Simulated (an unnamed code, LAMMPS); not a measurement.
# Glassy 67SiO2-13Li2O-10Na2O-10SrO (mol %) (113 atoms): cheaper and dearer calculations compared, part 3 of 3

Aim: see how far forces, energy, pressure and gap of glassy 67SiO2-13Li2O-10Na2O-10SrO (mol %) (113 atoms) move when the settings change, and what each change costs. A setting counts as converged where the r.m.s. difference of forces stays under 1 % of the r.m.s. force.

unnamed code; Kohn-Sham DFT, PBE, PAW (set soft_2), plane waves.

The cell: 26 Si, 10 Li, 8 Na, 4 Sr and 65 O. The quench rate of 25 K/ps is many orders above laboratory rates. The starting topology of bonds comes from the classical model. The Brillouin zone is sampled at Γ only, in a cell whose shortest periodic width is 11 Å.

So far. Step 5 (Support functions medium): Forces differ from the reference by 0.55 meV/Å r.m.s., 0.041 % of their size, well within a tolerance of 1 %; the energy by -4.6 meV/atom. It took 89 s and 15 cycles; the reference's time can't be set against it, since the two runs asked for unlike analyses. Step 6 (Charge +1 (smearing 0.025 eV, spin polarised)): Forces differ from the reference by 175 meV/Å r.m.s., 13 % of their size.

## (7) Functional HSE06

HSE06 mixes in a quarter of exact exchange at short range, which counters self-interaction, at a higher cost.

This step: Kohn-Sham DFT, HSE06, PAW (set soft_2), plane waves (unnamed code).

Contents of input.yaml:

```yaml
crystal:
  lattice:
    - [11.47424, 0.0, 0.0]
    - [0.0, 11.47424, 0.0]
    - [0.0, 0.0, 11.47424]
  atoms:
    [... the 113 atom lines of step 3 ...]
kpoints:
  mp_grid: { grid: [1, 1, 1] }
hamiltonian:
  xc: hse06
scf:
  occupations: { method: fixed }
output:
  forces: true
  stress: true
  populations: true
  dos:
    method: { smearing: { sigma: 0.15 } }
    de: 0.1
    projected: { site_lists: { Li: [Li], Na: [Na], O: [O], Si: [Si], Sr: [Sr] } }
  eigenvalues: true
```

On the command line:

```sh
dft run input.yaml --threads 8 --pin off --max-ram 15872MiB --backend cpu --events-out ev --progress --plain --runs-dir out
```

Numbers of over 12 decimals in the logs are rounded to 6 here.

Output:

```text
Warning: output.stress: scf.convergence.dr2_threshold = 1e-7 eV (the SCF's general default) is looser than the 1.6e-9 eV advised for a printed stress (1e-10 eV for each atom of the cell: 113, of which 16 are counted). What an SCF threshold leaves in a stress goes as its square root, and in the free energy as the threshold itself, and one threshold admits the most on a small cell: [...]
Warning: output.stress: scf.exx.energy_threshold = 1e-6 eV is looser than the 1.6e-7 eV advised for a stress under a hybrid functional (1e-8 eV for each atom of the cell: 113, of which 16 are counted). Every SCF of the exchange loop can meet its threshold on dr2 while the loop round them stops early: [...]
exact exchange: scf.exx.singularity resolves to wigner_seitz, which cuts the screened interaction at the faces of the exchange supercell's Wigner-Seitz cell, so that each pair interacts once, at the shortest of its separations (the periodic images that this leaves out come, [...]
[...]
davidson cushion auto → on  (no smearing: the cushion is to keep the highest requested band from converging to the state above it; pin scf.eigensolver.cushion to override)
Crystal: 113 atoms, lattice volume = 1510.678 Å³
Basis set: ecut = 420 eV, 29423 PW (Γ), exchange–correlation on 160×160×160 points (8 copies of the dense FFT grid, shifted against one another)
Bands: 431, of which v1, the nominal top of the filled ones, is band 318 counted from 1 (317 counted from 0)
Symmetry: 1 space group operations
[...]
k-points: 1
[...]
SCF iter   1: F=—  HF=-81649.135607 eV  |F-HF|=—  |Δ(HF+E_count)|=         —  Δρ=2.02e-3  dr2=8.11e-2  ethr=1.77e-3  ⟨swp⟩=10.0  Hψ=2511  notcnv=0
[...]
SCF iter   4: F=-81649.174480 eV  HF=-81649.174384 eV  |F-HF|=9.55e-5  |Δ(HF+E_count)|=   3.48e-3  Δρ=2.63e-4  dr2=7.58e-4  ethr=4.54e-7  ⟨swp⟩=4.0  Hψ=1291  notcnv=0
SCF 1 stopped early in 4 iterations: F = -81649.174480 eV  dr2 = 7.58e-4
[...]
Exchange kernel: α = 0.2500, screened, ω = 0.2079 Å⁻¹, Wigner–Seitz truncation, v(0) = 964.1471 eV·Å³, q-mesh 1×1×1, nearest image of the exchange supercell L = 11.47 Å, pair-density grid 60×60×60, without the augmentation charges, whose exchange is taken in its separable form (sized by the pseudopotential files, [...]
Frozen-core exchange: fock
SCF iter   1: F=—  HF=-81668.361802 eV  |F-HF|=—  |Δ(HF+E_count)|=         —  Δρ=6.82e-3  dr2=6.38e-1  ethr=1.19e-6  ⟨swp⟩=10.0  Hψ=2422  notcnv=0
[...]
iter 7 solved again at ethr=8.54e-10 eV; its pass at ethr=4.32e-8 eV (dr2=5.43e-6 eV) is discarded
SCF iter   7: F=-81668.314192 eV  HF=-81668.314196 eV  |F-HF|=3.55e-6  |Δ(HF+E_count)|=   8.23e-5  Δρ=2.45e-5  dr2=7.17e-6  ethr=8.54e-10  ⟨swp⟩=4.0  Hψ=2235  notcnv=0
SCF 2 stopped early in 7 iterations: F = -81668.314192 eV  dr2 = 7.17e-6
  Residual-converged pass: ⟨swp⟩=3.0  Hψ=1112  notcnv=0  max |occ|·‖R‖ = 4.7e-6 eV (tolerance 6.7e-6 eV)  dr2=7.14e-6  dr2_onsite=3.64e-7  max |Δocc| = 0.0e0
[...]
hybrid outer 1: dexx = +2.059e-1 eV, tail = 2.23e-4 eV
[...]
Frozen-core exchange: fock
SCF iter   1: F=—  HF=-81668.311243 eV  |F-HF|=—  |Δ(HF+E_count)|=         —  Δρ=3.42e-5  dr2=8.34e-6  ethr=1.76e-7  ⟨swp⟩=6.0  Hψ=1211  notcnv=0
[...]
SCF iter   4: F=-81668.311244 eV  HF=-81668.311244 eV  |F-HF|=3.03e-9  |Δ(HF+E_count)|=   1.29e-8  Δρ=1.39e-6  dr2=9.95e-9  ethr=5.63e-11  ⟨swp⟩=3.0  Hψ=1156  notcnv=0
SCF 3 converged in 4 iterations: F = -81668.311244 eV  dr2 = 9.95e-9
[...]
hybrid outer 2: dexx = +2.588e-6 eV, tail = 5.82e-8 eV, Δε = 2.20e-3 eV (about 3.73e-5 eV left of the loop's levels), ΔF = 3.87e-3 eV/Å (tail 2.79e-4)
hybrid SCF converged: 2 outer / 11 inner (+4 warm-up), last move |dexx| = 2.59e-6 eV, tail = 5.82e-8 eV
[...]
Free energy (F): -81668.311244 eV
Frozen-core exchange: fock
[...]
Internal energy: -81668.311244 eV  (E = F + TS)
E sigma→0 (E₀):  -81668.311244 eV
Fermi energy:    2.875054 eV
[...]
Σ components = -81668.311244   (vs F -81668.311244, Δ=-1.46e-11)
--- Forces (eV/Å), atoms counted from 1 ---
  atom   1  Si     0.47623468    -1.88535259    -0.43933810
  atom   2  Si     0.79124452    -2.04673595     0.71907775
  atom   3  Si     2.39923463     1.64979967     0.72298748
  atom   4  Si    -0.24537888     2.50777151     0.70173991
[...]
atom 113  O     -1.84630997     2.33597072     1.46465297
  max |Σ_I F_I| component: 3.81e-4 eV/Å
--- Stress (GPa, compression-positive) ---
        1.728927      -0.696704       0.076551
       -0.696703       0.717352      -0.183287
        0.076552      -0.183286       1.862731
  P = ⅓ Tr σ = 1.4363 GPa (14.363 kbar)
--- Band table (eV) ---
[...]
--- Löwdin populations: 113 sites ---
  site symbol       q [e]
     0     Si      2.2472
     1     Si      2.1701
     2     Si      2.2892
[...]
112      O      7.0370
  spilling = 0.011836 (of n_electrons = 636.000000)
```

Run time: 2.2 min. Hardware: 8 threads of Intel Xeon Platinum 8488C (Sapphire Rapids), shared host; peak memory 5.6 GiB; 16 min of CPU time.

The program notes that the exchange threshold is loose for the stress and the SCF threshold is loose for the stress.

Forces differ from the reference by 179 meV/Å r.m.s., 13 % of their size; the pressure by -4.1 GPa and the gap by +1.5 eV. It took 2.2 min and 15 cycles; the reference's time can't be set against it, since the two runs asked for unlike analyses.

Numbers from this run:

| Quantity | Value |
| --- | --- |
| free energy | -81668.3112 eV |
| free energy per atom | -722.7284 eV/atom |
| SCF cycles | 15 |
| pressure | 1.436 GPa |
| r.m.s. force component | 1.262 eV/Å |
| longest force | 5.121 eV/Å |
| Fermi energy | 2.875 eV |
| gap (highest filled to lowest empty level) | 4.431 eV |
| spilling of the projection | 0.01184 |

Length of the force by element:

```tsv
element	coordination	atoms	mean length of the force (eV/Å)	spread	least	most
Li	all	10	1.04	0.543	0.289	2.23
Na	all	8	0.837	0.355	0.271	1.37
O	all	65	1.94	1.09	0.394	5.12
Si	all	26	2.61	0.827	1.13	4.63
Sr	all	4	0.783	0.185	0.600	1.07
```

Löwdin charges by element (they lack the spilled electrons, 0.067 e an atom on average):

```tsv
element	coordination	atoms	mean charge (e)	spread	least	most
Li	all	10	0.790	0.0164	0.761	0.810
Na	all	8	0.824	0.018	0.788	0.854
O	all	65	-0.924	0.0954	-1.09	-0.823
Si	all	26	1.76	0.0398	1.69	1.83
Sr	all	4	1.82	0.0051	1.81	1.83
```

Density of states as counts of states in windows of 1 eV (from the Fermi level), total and the larger projections:

```tsv
from (eV)	to (eV)	total	O p	Si p
-10	-9	9.8	6.8	0.8
-9	-8	17.8	12.9	2.2
-8	-7	24.8	18.9	4.5
-7	-6	14.8	11.5	2.7
-6	-5	34.3	27.8	3.3
-5	-4	60.4	52.2	3.7
-4	-3	66.7	60.8	2.3
-3	-2	68.9	64.8	1.6
-2	-1	56.8	54.2	0.9
-1	0	22.3	21.4	0.3
0	1	1.2	1.2	0.0
1	4	0.0	0.0	0.0
4	5	3.1	0.1	0.1
```

With fixed occupations the program's Fermi level is the highest filled level; weight inside the gap is the broadening of levels at its edges.

Between -26 and -10 eV lie 214 more states.

The stored curve holds about 592 of the 636 electrons; the rest, give or take the few that broadening carries across the Fermi level, lie in deeper levels below its range.

The levels nearest the highest filled one (over half full), pooled over k-points and spins:

```tsv
level less the highest filled one (eV)	occupation
-0.580	2
-0.440	2
-0.271	2
-0.243	2
-0.0688	2
0	2
4.43	0
5.01	0
5.79	0
5.87	0
6.20	0
6.25	0
```

## (8) Changed: scf.initial_density.chi_scale = 0.1

Changed here: scf.initial_density.chi_scale = 0.1.

This step: Kohn-Sham DFT, PBE, PAW (set soft_2), plane waves (unnamed code).

Edit input.yaml of step 7 so:

```diff
@@ -10,5 +10,6 @@
 hamiltonian:
-  xc: hse06
+  xc: pbe
 scf:
   occupations: { method: fixed }
+  initial_density: { chi_scale: 0.1 }
 output:
```

Output:

```text
[...]
Crystal: 113 atoms, lattice volume = 1510.678 Å³
Basis set: ecut = 420 eV, 29423 PW (Γ), exchange–correlation on 160×160×160 points (8 copies of the dense FFT grid, shifted against one another)
Bands: 431, of which v1, the nominal top of the filled ones, is band 318 counted from 1 (317 counted from 0)
Symmetry: 1 space group operations
[...]
k-points: 1
[...]
SCF iter   1: F=—  HF=-81719.300934 eV  |F-HF|=—  |Δ(HF+E_count)|=         —  Δρ=1.03e-1  dr2=2.46e2  ethr=3.10e-3  ⟨swp⟩=6.0  Hψ=1568  notcnv=0  defer=111
[...]
SCF iter  12: F=—  HF=-81649.219085 eV  |F-HF|=—  |Δ(HF+E_count)|=   3.73e-6  Δρ=1.04e-5  dr2=1.45e-6  ethr=8.25e-10  ⟨swp⟩=2.0  Hψ=593  notcnv=0  defer=111
SCF iter  13: F=-81649.219086 eV  HF=-81649.219086 eV  |F-HF|=7.12e-8  |Δ(HF+E_count)|=   3.01e-7  Δρ=2.06e-6  dr2=7.87e-8  ethr=1.57e-11  ⟨swp⟩=18.0  Hψ=3600  notcnv=0
SCF 1 converged in 13 iterations: F = -81649.219086 eV  dr2 = 7.87e-8
[...]
SCF converged after 13 iterations
Free energy (F): -81649.219086 eV
[...]
Internal energy: -81649.219086 eV  (E = F + TS)
E sigma→0 (E₀):  -81649.219086 eV
Fermi energy:    4.054766 eV
[...]
Σ components = -81649.219086   (vs F -81649.219086, Δ=0.00e0)
--- Forces (eV/Å), atoms counted from 1 ---
  atom   1  Si     0.39119421    -1.86252617    -0.44163266
  atom   2  Si     0.75210326    -2.03804009     0.69267312
  atom   3  Si     2.39663976     1.62189934     0.90454600
  atom   4  Si    -0.17559735     2.44286752     0.66333042
[...]
atom 113  O     -2.03976034     2.88952891     1.61026737
  max |Σ_I F_I| component: 1.27e-4 eV/Å
--- Stress (GPa, compression-positive) ---
        5.860932      -0.682317       0.213622
       -0.682315       4.809318      -0.221290
        0.213624      -0.221289       5.811011
  P = ⅓ Tr σ = 5.4938 GPa (54.938 kbar)
--- Band table (eV) ---
[...]
--- Löwdin populations: 113 sites ---
  site symbol       q [e]
     0     Si      2.3092
     1     Si      2.2308
     2     Si      2.3529
[...]
112      O      6.9988
  spilling = 0.011903 (of n_electrons = 636.000000)
```

The job ended after 12 s (8 threads; peak memory 2.2 GiB; 86 s of CPU time).

Forces differ from the reference by 0.019 meV/Å r.m.s., 0.0014 % of their size, well within a tolerance of 1 %.

## (9) What each setting buys

Each row is set against the plane-wave reference (Kohn-Sham DFT, PBE, PAW (set soft_2), plane waves; r.m.s. force component 1.36 eV/Å). Energies are set beside the reference only for runs with its functional, potentials and electron count. Times are for 8 threads of Intel Xeon Platinum 8488C (Sapphire Rapids), shared host. The reference's time includes ELF and grids, which some other runs skip.

```tsv
run	Δ force, r.m.s. (meV/Å)	share of r.m.s. force (%)	Δ energy (meV/atom)	Δ pressure (GPa)	Δ gap (eV)	cycles	time	host memory (GiB)
reference	-	-	-	-	-	9	12 s	2.2
r2SCAN+rVV10 (500 eV)	136	10.0	-	-4.74	0.342	9	67 s	5.6
support functions medium	0.554	0.0408	-4.56	0.0073	1.0e-4	15	89 s	4.5
charge +1 (smearing 0.025 eV, spin polarised)	175	12.9	-	-	-	34	29 s	3.6
functional HSE06	179	13.2	-	-4.06	1.51	15	2.2 min	5.6
scf.initial_density.chi_scale = 0.1	0.019	0.0014	0	0	1.0e-4	13	12 s	2.2
```

## (10) The reference in detail

The comparisons rest on this run, so its electronic structure is set out here.

Length of the force by element:

```tsv
element	coordination	atoms	mean length of the force (eV/Å)	spread	least	most
Li	all	10	1.02	0.513	0.295	2.10
Na	all	8	0.815	0.367	0.218	1.39
O	all	65	2.21	1.20	0.487	5.63
Si	all	26	2.58	0.838	0.971	4.66
Sr	all	4	0.747	0.181	0.583	1.02
```

Löwdin charges by element (they lack the spilled electrons, 0.067 e an atom on average):

```tsv
element	coordination	atoms	mean charge (e)	spread	least	most
Li	all	10	0.778	0.0166	0.751	0.799
Na	all	8	0.806	0.0183	0.769	0.833
O	all	65	-0.893	0.094	-1.05	-0.793
Si	all	26	1.70	0.0403	1.63	1.77
Sr	all	4	1.80	0.0051	1.80	1.81
```

States in the cell by windows of 1 eV, zero at the Fermi level; the larger projections on atomic orbitals stand beside the total:

```tsv
from (eV)	to (eV)	total	O p	Si p
-14	-11	0.0	0.0	0.0
-11	-10	4.8	3.2	0.2
-10	-9	11.8	8.0	0.8
-9	-8	14.7	10.3	1.6
-8	-7	21.7	16.1	3.6
-7	-6	22.5	17.3	4.3
-6	-5	20.4	16.0	2.5
-5	-4	58.7	49.1	4.6
-4	-3	71.1	63.6	3.0
-3	-2	72.4	67.4	2.0
-2	-1	66.1	62.9	1.2
-1	0	24.3	23.2	0.4
0	1	1.6	1.5	0.0
1	2	0.0	0.0	0.0
2	3	1.8	0.1	0.0
3	4	2.2	0.2	0.0
4	5	11.2	0.8	0.7
```

The curve was stored every 0.10 eV, coarse against its broadening of 0.08 eV, so these counts are rough.

With fixed occupations the program's Fermi level is the highest filled level; weight inside the gap is the broadening of levels at its edges.

Between -26 and -14 eV lie 202 more states.

The stored curve holds about 592 of the 636 electrons; the rest, give or take the few that broadening carries across the Fermi level, lie in deeper levels below its range.

The levels nearest the highest filled one (over half full), pooled over k-points and spins:

```tsv
level less the highest filled one (eV)	occupation
-0.546	2
-0.397	2
-0.277	2
-0.253	2
-0.0645	2
0	2
2.92	0
3.52	0
4.22	0
4.30	0
4.61	0
4.67	0
```

Electrostatic potential energy in the ac plane at fractional y = 0.493, with atoms of Si and Li and Na and O within 0.2 Å of it. With pseudopotentials it is smooth inside the atoms' cores, unlike the true potential.

Ten even steps from '_' (-41 eV) to '@' (10 eV), each cell a mean:
```
==##%%%%@@@@@@@@@@@@@@%%##**##%%@@@@%%**::::++%%@@@@@@@@%%**==::
##%%@@@@@@@@@@@@@@@@@@%%**--++%%@@@@%%##====**%%@@@@@@@@++::::**
@@@@@@@@@@@@@@@@@@@@@@%%%%####%%@@@@@@@@%%%%%%@@@@@@@@%%::__..**
@@@@@@@@@@@@@@@@@@@@@@@@@@@@@@@@@@@@@@@@@@@@@@@@%%%%%%%%**==**@@
@@@@@@@@@@@@@@@@@@@@@@@@@@@@@@@@@@@@@@@@@@@@@@@@##++++##@@@@@@@@
%%@@@@@@@@@@@@@@@@@@@@@@@@@@@@@@@@@@@@@@@@@@@@%%**====##%%%%%%%%
==##@@@@@@@@@@%%####@@@@@@@@@@@@%%%%%%@@@@@@@@@@%%####%%%%%%**--
__++%%@@@@@@%%++::::##@@@@@@@@%%--..--%%@@@@@@@@@@@@@@@@%%##::__
::**%%@@@@@@@@##====%%@@@@@@@@%%::__::##@@@@@@@@@@@@@@@@@@%%++::
%%%%@@@@@@@@@@@@@@@@@@@@@@@@@@@@##**##@@@@@@@@@@@@####@@@@@@%%%%
@@@@@@@@@@@@@@@@@@@@@@@@@@@@%%##%%@@@@@@@@@@@@%%##====%%@@@@@@@@
@@@@**++%%@@@@@@@@@@@@@@@@##==::==%%@@@@@@%%++====++##@@@@@@@@@@
@@++..__::%%%%%%@@%%##%%@@%%++--++%%@@@@%%++______--##@@@@@@@@@@
@@##::..--**==++**--__::##@@%%##%%@@%%**++++______::##@@@@@@@@@@
@@@@@@%%##==::--**--..--##@@@@%%@@@@%%****##++--==**##%%@@@@@@@@
@@@@@@@@%%**++**%%%%%%%%@@@@%%%%%%@@@@@@@@@@%%%%**::..==%%@@@@@@
@@@@@@@@%%****%%@@@@@@@@@@%%##**##%%%%@@@@@@@@@@**..__::%%@@@@@@
@@@@@@@@**::::**@@@@@@@@%%%%**++**##%%@@@@@@@@@@%%++--++%%@@@@@@
@@@@@@@@##====##%%@@@@@@@@%%##**##%%%%@@@@@@@@%%##--..::**%%@@@@
@@@@@@@@%%++::--++%%@@@@@@@@%%%%%%%%@@@@@@@@%%%%**..____==%%@@@@
@@@@@@%%**______::##@@@@@@@@@@@@@@@@@@@@@@%%**%%##++--==++##@@@@
@@%%++==++..____--##@@@@@@@@@@@@@@@@@@@@@@@@@@@@@@%%%%##**##%%@@
##==____::**++++##%%@@@@@@@@@@@@@@@@@@@@@@@@@@@@@@@@@@@@%%%%##**
==++::..++%%%%%%@@@@@@@@@@%%%%@@@@@@@@%%****%%@@@@@@@@@@%%##==::
```
Columns run along a (11.5 Å; values clipped at the 3rd and 97th percentile), rows up along c (11.5 Å). Atoms in or near the plane, at fractional coordinates: Si at (0.21, 0.12), Si at (0.73, 0.45), Li at (0.65, 0.96), Li at (0.47, 0.50), Na at (0.99, 0.67), O at (0.54, 0.65), O at (0.09, 0.46), O at (0.92, 0.89), O at (0.09, 0.04), O at (0.82, 0.32), O at (0.32, 0.41).

Valence density in the ac plane at fractional y = 0.493, with atoms of Si and Li and Na and O within 0.2 Å of it. It is the smooth field of the valence electrons, not physical close to the nuclei.

Ten steps, logarithmic in the rise over the least value, from '0' (0 e/Å³) to '9' (13 e/Å³), each cell a mean:
```
23332100000134410003784000013443
21110000000146520002563000136764
21000000000023210000110000147875
10000000000000000001111000135653
00000000000000000001111024422221
10000011111000001111110036510011
63100123443100123432100002100146
95100135764200146764200000000279
74100124664200247874200012210158
21000012332100135543100134431012
01221100000000132211001246642000
13554210111111685111112345431000
25887422245432575223332123211001
25776423468742111245543112210000
12343322467742101245543234432000
00112332334421111123321247763100
00023553211111232211101257874100
00125775210001343210000135653100
00024664210001232100112223322100
00012333211000011001234332233210
01222211222100000001245432345421
24565312332100000001233322245431
36887422221000000000111110123322
35776311100000000000331000012222
```
Columns run along a (11.5 Å), rows up along c (11.5 Å). Atoms in or near the plane, at fractional coordinates: Si at (0.21, 0.12), Si at (0.73, 0.45), Li at (0.65, 0.96), Li at (0.47, 0.50), Na at (0.99, 0.67), O at (0.54, 0.65), O at (0.09, 0.46), O at (0.92, 0.89), O at (0.09, 0.04), O at (0.82, 0.32), O at (0.32, 0.41).

Mean Löwdin charges: Li +0.78, Na +0.81, O -0.89, Si +1.70, Sr +1.80 e (they miss 1.2 % of the electrons, so they add up to more than the cell's charge).

## (11) Local order

These statistics describe the geometry on which the runs were made.

Density 2.61 g/cm³, 13.37 Å³ an atom.

g(r), total and by pair (bins of 0.2 Å):

```tsv
r (Å)	total	O-O	O-Si	O-Li	O-Na	O-Sr	Si-Si
1.50	1.82	0.00	6.90	0.00	0.00	0.00	0.00
1.70	1.99	0.00	7.42	0.29	0.00	0.00	0.00
1.90	0.45	0.00	0.00	4.44	0.00	0.00	0.00
2.10	0.21	0.00	0.00	1.70	0.26	0.00	0.00
2.30	0.32	0.00	0.00	1.06	1.97	0.00	0.00
2.50	1.29	2.67	0.00	0.59	1.52	4.00	0.00
2.70	1.64	3.67	0.00	0.25	2.57	1.55	0.00
2.90	0.48	0.56	0.04	0.12	0.95	1.41	0.20
3.10	0.83	0.41	0.11	0.67	0.61	1.46	4.96
3.30	1.00	0.99	0.49	0.94	0.86	0.00	1.86
3.50	0.92	0.93	0.95	0.60	1.25	0.38	0.00
3.70	1.18	0.91	1.75	1.56	0.84	0.84	0.12
3.90	1.14	0.63	1.95	1.27	0.91	0.47	0.81
4.10	1.12	0.73	1.75	1.33	1.22	0.96	0.73
4.30	1.03	0.57	1.79	1.04	0.92	1.00	1.05
4.50	0.95	0.93	0.80	1.29	1.20	0.91	1.25
4.70	1.08	1.22	0.82	1.01	1.57	1.15	1.45
4.90	1.08	1.47	0.65	1.07	0.82	1.63	0.96
5.10	1.10	1.60	0.53	0.82	1.02	1.33	1.51
5.30	0.94	1.06	0.81	0.69	1.06	1.40	0.89
5.50	0.95	1.02	0.87	1.07	0.88	0.76	1.17
```

A closer look about O97, which bears the longest force: 9 atoms, nearest first, numbered in the order of the input, with positions taken from that point.

```tsv
atom	x	y	z	distance (Å)	Löwdin charge (e)	Fx	Fy	Fz (eV/Å)
O97	0.00	0.00	0.00	0.00	-1.02	4.09	-3.68	1.19
Si20	-0.94	1.15	-0.28	1.51	1.68	-2.84	0.76	-1.79
Li33	0.39	-1.90	0.23	1.95	0.76	-1.39	0.26	0.20
Sr45	2.27	0.48	0.80	2.46	1.80	0.14	-0.14	0.55
O59	-2.48	0.63	-0.11	2.56	-0.84	-0.34	0.13	-1.46
O86	-0.84	1.50	-1.92	2.58	-0.82	-1.50	0.97	1.56
O110	-0.62	2.45	0.56	2.59	-0.82	0.49	1.95	1.56
Li29	-2.22	-0.58	-1.98	3.02	0.80	0.26	0.59	0.57
O57	1.73	-2.07	1.59	3.13	-1.01	-1.83	2.48	-3.28
```

## (12) Outcome

| Property | Result |
| --- | --- |
| free energy per atom | -722.5595 eV/atom |
| pressure | 5.494 GPa |
| r.m.s. force component | 1.356 eV/Å |
| gap (highest filled to lowest empty level) | 2.92 eV |
| wall time of the 6 DFT runs | 5.7 min |

What this shows: No finished run tests a higher cutoff or a denser k-mesh on its own, so convergence there is open. Of the numerical variants, scf.initial_density.chi_scale = 0.1 (0.0014 %) and support functions medium (0.041 %) stay within 1 % of the reference. Among the changes of functional, dispersion, potentials or spin set against this reference, functional HSE06 moves the forces most, by 179 meV/Å r.m.s. (13 %). At 113 atoms the run with support functions medium takes roughly 7.5 times the time of plane waves (whose run also made extra analyses, so the like-for-like ratio is larger), in 15 SCF cycles against 9. In energy the support functions at preset levels lie below plane waves at 420 eV. Their grid holds more waves than that cutoff, so part of the difference is likely the reference's own basis error. The gap changes by +1.51 eV with HSE06.

In the run with charge +1 (smearing 0.025 eV, spin polarised): the cell holds a total moment of 0.983 μB. In the reference run: between filled and empty levels lie 2.92 eV (at Γ alone); a semilocal functional tends to put such gaps too low. In a disordered cell it changes from sample to sample, and tail or defect levels can set it.

**Limits.** In the spin-polarised runs the search for a state of lower energy was switched off. The force components of 1.4 eV/Å r.m.s. come partly from thermal motion and partly from the difference between the classical potential and DFT. The pressure of 5.5 GPa is that of one thermal frame, in which the classical model's bond lengths enter as well as the volume, without the kinetic term. Charged cells carry a uniform neutralising background, with no correction for images.

[Logs are printed without paths, hosts, clocks, repeated set-up lines and the standing remarks that a program may print on its own settings, such as how far it seeks lower states.]

[Hosts, paths, dates, database ids (printed as entryN), source tags and the programs' standing remarks are cut or masked in the printed files.]
